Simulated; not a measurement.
Computed results, one entry a study.

## Zn2C (model cell, started as cuprite): phonons and vibrational spectra

It takes space group Pn-3m (No. 224, cubic). Conventional cell: a = 4.450 Å, b = 4.450 Å, c = 4.450 Å, α = 90.00°, β = 90.00°, γ = 90.00°. C has 4 Zn at 1.93 Å nearest. Nearest to Zn lie 2 C at 1.93 Å. Farther neighbours are not listed.

```yaml
method: DFT r2SCAN, scalar-relativistic, plane waves, PAW
program: unnamed code
settings_of_one_run: cutoff 500 eV, 6×6×6 k-mesh, 2×2×2 q-mesh, fixed occupations
cost: 3 runs, 4.9 min in all on 8 threads of Arm Neoverse V1, shared host (the runs of this entry)
notes: The structure was built from a prototype and need not be the compound’s stable phase. The program’s warnings: field response mesh resolution and phonon interpolation lacks quadrupole term. With the field response the log warns that the k mesh is coarse for the force constants too, so the frequencies may not be converged. The program warns that the interpolation holds no quadrupole term, so branches close to Γ can be off in this crystal. The starting cell was built on a prototype and not taken from a measurement, so the phase need not exist. With the macroscopic field of the longitudinal modes the top of the zone-centre spectrum lies at 728 cm⁻¹, against 673 cm⁻¹ without it. The q mesh stands for a supercell only 8.9 Å across, so branches between the solved wavevectors are rough. These are harmonic frequencies at zero temperature: anharmonic shifts, linewidths and thermal expansion are left out.
space_group_after_relaxation_within_0p01_a: Pn-3m
volume_per_atom: 14.7 Å³
gap_on_the_k_mesh: 0.973 eV
highest_optical_mode_at_the_zone_centre_no_lo_to_term: 673 cm⁻¹
top_of_the_zone_centre_spectrum_with_the_field: 728 cm⁻¹
lowest_optical_zone_centre_mode: 84.4 cm⁻¹
mean_high_frequency_dielectric_constant: 9.90
mean_static_dielectric_constant: 12.7
largest_born_charge_third_of_the_trace: -2.74 e
lowest_mode_on_the_q_mesh_acoustic_modes_at_gamma_apart: 51.3 cm⁻¹
highest_frequency_on_the_path_or_at_a_solved_wavevector: 728 cm⁻¹
zero_point_energy_per_atom: 56.2 meV
heat_capacity_at_300_k: 19.9 J/(mol atoms K)
vibrational_entropy_at_300_k: 28.5 J/(mol atoms K)
debye_temperature_second_moment: 730 K
imaginary_modes_on_the_2x2x2_q_mesh: none
```

The structure is a minimum as far as tested: no mode is imaginary at the 4 irreducible wavevectors of the 2×2×2 mesh, and the softest away from the acoustic zeros lies at 51 cm⁻¹. Without the field, the optical modes at Γ span 84 to 673 cm⁻¹.

[Logs are printed without paths, hosts, clocks, repeated set-up lines and the standing remarks that a program may print on its own settings, such as how far it seeks lower states.]

[Hosts, paths, dates, database ids (printed as entryN), source tags and the programs' standing remarks are cut or masked in the printed files.]
